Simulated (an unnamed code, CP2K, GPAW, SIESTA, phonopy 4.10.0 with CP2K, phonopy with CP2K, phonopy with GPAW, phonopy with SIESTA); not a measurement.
# BiB (Fm-3m): zone-centre modes from displaced atoms, part 2 of 2

Is this structure of BiB (Fm-3m) stable at the zone centre, and do the programs agree?

unnamed code; DFT LDA, scalar-relativistic, plane waves, PAW (first level; the others are named where they enter).

So far, highest optical zone-centre mode (no LO-TO term) (cm⁻¹): step 5 (reference phonons by linear response, LDA) 231; step 7 (force constants by phonopy, GPAW LDA) 223; step 10 (from forces to phonons, CP2K LDA DZVP-MOLOPT-SR-GTH) 196; step 13 (from forces to phonons, SIESTA LDA SZP) 274.

The structure was built from a prototype and need not be the compound's stable phase.

## 15. Displaced cells, CP2K GFN1-xTB

Extended tight binding keeps a minimal basis and fitted matrix elements, to save cost against DFT; its parameters were fitted to molecules.

This step: GFN1-xTB tight binding, periodic (CP2K 2026.2).

The input, forces.py:

```python
import os
import numpy as np
from ase.io import read, write
from ase.calculators.cp2k import CP2K
from glob import glob

INP = '''&FORCE_EVAL
 &DFT
  &QS
   METHOD xTB
   EPS_DEFAULT 1E-12
   &XTB
    GFN_TYPE 1
    DO_EWALD T
    CHECK_ATOMIC_CHARGES F
   &END
  &END
  &POISSON
   &EWALD
    EWALD_TYPE SPME
    ALPHA 1.0
    GMAX 75
   &END
  &END
  &KPOINTS
   SCHEME MONKHORST-PACK 16 16 16
   GAMMA_CENTERED T
  &END
  &SCF
   EPS_SCF 1E-6
   SCF_GUESS ATOMIC
   ADDED_MOS 8
   &DIAGONALIZATION
   &END
   &MIXING
    METHOD BROYDEN_MIXING
    ALPHA 0.2
    NBUFFER 10
   &END
   &SMEAR
    METHOD FERMI_DIRAC
    ELECTRONIC_TEMPERATURE 1160
   &END
  &END
 &END
&END'''

def calculator(label):
    return CP2K(command='mpirun -n 2 cp2k.psmp -s', label=label, xc=None, basis_set=None, basis_set_file=None, potential_file=None,
                pseudo_potential=None, cutoff=None, max_scf=200, poisson_solver=None, stress_tensor=False, print_level='MEDIUM', inp=INP)

forces = []
for name in sorted(glob('POSCAR-*')):
    atoms = read(name, format='vasp')
    atoms.calc = calculator(name.replace('POSCAR', 'disp'))
    forces.append(atoms.get_forces())
    print(name, 'energy', round(atoms.get_potential_energy(), 6), 'eV  largest force', round(float(abs(forces[-1]).max()), 5), 'eV/A', flush=True)
    atoms.calc.close()
np.save('forces.npy', np.array(forces))
```

The input, POSCAR:

```
B  Bi
 1.0000000000000000
     0.0000000000000000    2.5846022636539829    2.5846022636539829
     2.5846022636539829    0.0000000000000000    2.5846022636539829
     2.5846022636539829    2.5846022636539829   -0.0000000000000000
 B   Bi 
   1   1
Direct
  0.0000000000000000 -0.0000000000000000 -0.0000000000000000
  0.4999999999999999  0.4999999999999999  0.4999999999999999
```

The input, displace.py:

```python
import phonopy
from phonopy.interface.calculator import read_crystal_structure, write_supercells_with_displacements

cell, info = read_crystal_structure('POSCAR', interface_mode='vasp')
ph = phonopy.Phonopy(cell, supercell_matrix=[1, 1, 1], primitive_matrix='P')
ph.generate_displacements(distance=0.03)
write_supercells_with_displacements('vasp', ph.supercell, ph.supercells_with_displacements)
ph.save('phonopy_disp.yaml')
print(len(ph.supercells_with_displacements), 'displaced supercells of', len(ph.supercell), 'atoms')
```

On the command line:

```console
$ python displace.py
$ python forces.py
```

Hardware: 2 MPI ranks of Arm Neoverse N1, shared host.

Worked out from the results:

```yaml
net_force_left_over_by_displaced_cell: 0, 0 eV/Å
```

The largest force component is 0.042 eV/Å.

## 16. Force constants by phonopy, CP2K GFN1-xTB

The input, phonons.py:

```python
import numpy as np
import phonopy

ph = phonopy.load('phonopy_disp.yaml', produce_fc=False, is_nac=False)
f = np.load('forces.npy')
ph.forces = f - f.mean(axis=1, keepdims=True)
ph.produce_force_constants()
ph.symmetrize_force_constants()
ph.run_qpoints([[0, 0, 0]])
print('THz', np.round(ph.qpoints.frequencies[0], 3))
ph.set_irreps([0, 0, 0], degeneracy_tolerance=0.05)
ph.show_irreps()
```

On the command line:

```console
$ python phonons.py
```

Worked out from the results:

| Item | Value |
| --- | --- |
| highest optical zone-centre mode (no LO-TO term) | 229.7 cm⁻¹ |
| lowest optical zone-centre mode | 229.7 cm⁻¹ |

No LO-TO term; unit eigenvectors of the mass-weighted matrix. The modes at Γ (shares of kinetic energy by element, %):

```csv
mode,frequency (cm⁻¹),symmetry,B %,Bi %
1,0.0,T1u,5,95
2,0.0,T1u,5,95
3,0.0,T1u,5,95
4,229.7,T1u,95,5
5,229.7,T1u,95,5
6,229.7,T1u,95,5
```

The highest optical mode goes from 230.7 cm⁻¹ in the first level to 229.7 cm⁻¹ in the same cell, which was relaxed with LDA and not with GFN1-xTB.

## 17. Side by side: unnamed-code LDA and CP2K GFN1-xTB

Modes are paired by rank here, not by symmetry.

Worked out from the results:

```
root-mean-square difference : 0.99 cm⁻¹
largest difference          : 0.99 cm⁻¹
```

Mode numbers are those of the first run; the acoustic modes at Γ are left out. Frequencies side by side, by row:

```csv
q (reciprocal lattice),mode,unnamed-code LDA (cm⁻¹),CP2K GFN1-xTB (cm⁻¹)
0 0 0,4,230.7,229.7
0 0 0,5,230.7,229.7
0 0 0,6,230.7,229.7
```

The largest difference on the solved modes is 0.99 cm⁻¹, 0.43 % of the first level's highest frequency.

## 18. The ladder

Results are set side by side.

Optical modes at the zone centre, no LO-TO term. Levels:

| level | volume (Å³/atom) | highest (cm⁻¹) | median (cm⁻¹) | lowest optical (cm⁻¹) | imaginary modes | CPU time (s) |
| --- | --- | --- | --- | --- | --- | --- |
| unnamed-code LDA | 17.27 | 230.7 | 230.7 | 230.7 | 0 | 71.6 |
| GPAW LDA 500 | 17.27 | 222.9 | 222.9 | 222.9 | 0 | – |
| CP2K LDA DZVP-MOLOPT-SR-GTH 800 | 17.27 | 196.1 | 196.1 | 196.1 | 0 | – |
| SIESTA LDA SZP | 17.27 | 274 | 274 | 274 | 0 | – |
| CP2K GFN1-xTB | 17.27 | 229.7 | 229.7 | 229.7 | 0 | – |

The highest mode spans 196.1 to 274.0 cm⁻¹ over the rows.

## 19. Outcome

```yaml
space_group_after_relaxation: Fm-3m
volume_per_atom: 17.3 Å³
highest_and_lowest_optical_mode_dft_lda: 231 and 231 cm⁻¹
highest_and_lowest_optical_mode_gpaw_lda_500: 223 and 223 cm⁻¹
highest_and_lowest_optical_mode_cp2k_lda_dzvp_molopt_sr_gth_800: 196 and 196 cm⁻¹
highest_and_lowest_optical_mode_siesta_lda_szp: 274 and 274 cm⁻¹
highest_and_lowest_optical_mode_cp2k_gfn1_xtb: 230 and 230 cm⁻¹
highest_optical_zone_centre_mode_no_lo_to_term_first_level: 230.7 cm⁻¹
```

In words: With unnamed-code LDA the optical modes of BiB at the zone centre lie at 231 cm⁻¹, so it is stable at Γ. In the first level's cell, CP2K GFN1-xTB misses unnamed-code LDA by 0.43 %, and SIESTA LDA SZP, the farthest, misses it by 19 % of its highest frequency (root mean square). Of the further levels GPAW LDA 500 and CP2K GFN1-xTB stand closest, 2.9 % apart by the same measure. Where modes are paired by rank, a crossing of modes can hide larger changes than these shares show. No row of the table has an imaginary mode at the zone centre; other wavevectors were not solved. Fitted and semiempirical models are trusted only near the systems that they were fitted to. These are harmonic frequencies at zero temperature: anharmonic shifts and linewidths and thermal expansion are left out. Spin-orbit coupling is left out, which can matter for the heavy elements here. In a metal the frequencies hang on the k mesh and the smearing, most of all near Kohn anomalies. The structure is a hypothetical one, built on a prototype. The electrons are smeared by 0.0999611 and 0.1 eV in the forces, which acts like an electron temperature; in a metal or semimetal, modes can move by several per cent with it and with the k mesh.

[Host names and launcher messages were left out of these logs when they were recorded.]

[Logs are printed without paths, hosts, clocks, repeated set-up lines and the standing remarks that a program may print on its own settings, such as how far it seeks lower states.]

[Hosts, paths, dates, database ids (printed as entryN), source tags and the programs' standing remarks are cut or masked in the printed files.]
